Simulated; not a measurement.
# Calculated records

**Sc2SbN (invented, alpha-NaFeO2 type): runs on the way to band edges**

Symmetry: R-3m, No. 166, trigonal system. Conventional cell: a = 3.355 Å, b = 3.355 Å, c = 21.143 Å, α = 90.00°, β = 90.00°, γ = 120.00°. Nearest to N lie 6 Sc at 2.25 Å. Sb has 6 Sc at 3.06 Å and 6 Sb at 3.35 Å nearest. Nearest to Sc lie 3 N at 2.25 Å. Farther neighbours and most contacts between anions are not listed.

```
N Sb Sc
1.0
     1.67743    0.96846    7.04769
    -1.67743    0.96846    7.04769
     0.00000   -1.93693    7.04769
N Sb Sc
1 1 2
Direct
  0.00000 0.00000 0.00000
  0.50000 0.50000 0.50000
  0.27883 0.27883 0.27883
  0.72117 0.72117 0.72117
```

```yaml
method: DFT PBE, scalar-relativistic, plane waves, PAW
program: unnamed code
settings_of_one_run: cutoff 420 eV, 15×15×15 k-mesh, Gaussian occupations, smearing width 0.1 eV
cost: 4 runs, 3.3 min in all on 2 threads of Arm Neoverse V2, shared host (the runs of this entry)
notes: The structure was built from a prototype and need not be the compound’s stable phase. The structure was built on a prototype and is not known to exist; its stability against other structures was not tested.
volume_per_atom: 17.2 Å³
gap_on_the_k_mesh_of_the_ground_state: 0 eV
```

No gap separates filled and empty bands on the k-mesh, so the crystal is a metal or semimetal at this level and has no band edges to analyse. Spin–orbit coupling is left out, which can shift and split bands of the heavier elements.

[Launcher and loader lines and one remark on files are left out of these logs.]

[Logs are printed without paths, hosts, clocks, repeated set-up lines and the standing remarks that a program may print on its own settings, such as how far it seeks lower states.]

[Hosts, paths, dates, database ids (printed as entryN), source tags and the programs' standing remarks are cut or masked in the printed files.]
